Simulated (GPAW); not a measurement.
# Calculated records

**A Nb chain with a C atom bridging one bond: transmission at several levels**

The cell holds 15 atoms: 14 Nb and 1 C. Its edges and angles: a = 9.000 Å, b = 9.000 Å, c = 33.100 Å, α = 90.0°, β = 90.0°, γ = 90.0°. Regions: left lead, 7 atoms (7 Nb); channel, 1 atom (1 C); right lead, 7 atoms (7 Nb). Vacuum lies along a and b. The structure is stacked along c, and the current runs across the ab planes.

```yaml
method: GPAW LCAO, PAW setups; Landauer transmission from Green's functions with principal layers (ASE), zero bias (and 1 further level or step)
program: GPAW 26.7.0
settings_of_one_run: DZP basis, PBE, grid spacing 0.2 Å, smearing width 0.1 eV, energies (-2, 2, 0.05) eV, broadening 0.0001 eV, 1×1×3 SCF mesh, 10 k-points along the leads, period 11.75 Å, temperature 300 K, bias (0.1, 0.2, 0.5, 1, 1.5, 2) V
cost: 6 runs, 18 min in all on 1 thread of Arm Neoverse V1, shared host (the runs of this entry)
notes: The geometry was built from estimated bond lengths and not relaxed, so the numbers describe this model structure. The run had no spin polarisation, so a magnetic state, which chains and small molecules with open shells often have, wasn’t tested. The currents use the zero-bias T(E) throughout, which holds only while the bias is small against the distance to the nearest feature.
conductance: 4.46 G₀
transmission_at_the_fermi_level_mean_of_the_spins: 4.46
thermopower: -2.15 μV/K
```

In the dzp basis the junction conducts 4.46 G₀ at 300 K, with T = 4.46 a spin at the Fermi level; the sz basis reaches that conductance within 10 %. At the Fermi level the three most open eigenchannels pass 0.99, 0.94 and 0.89.

[Logs are printed without paths, hosts, clocks, repeated set-up lines and the standing remarks that a program may print on its own settings, such as how far it seeks lower states.]

[Hosts, paths, dates, database ids (printed as entryN), source tags and the programs' standing remarks are cut or masked in the printed files.]
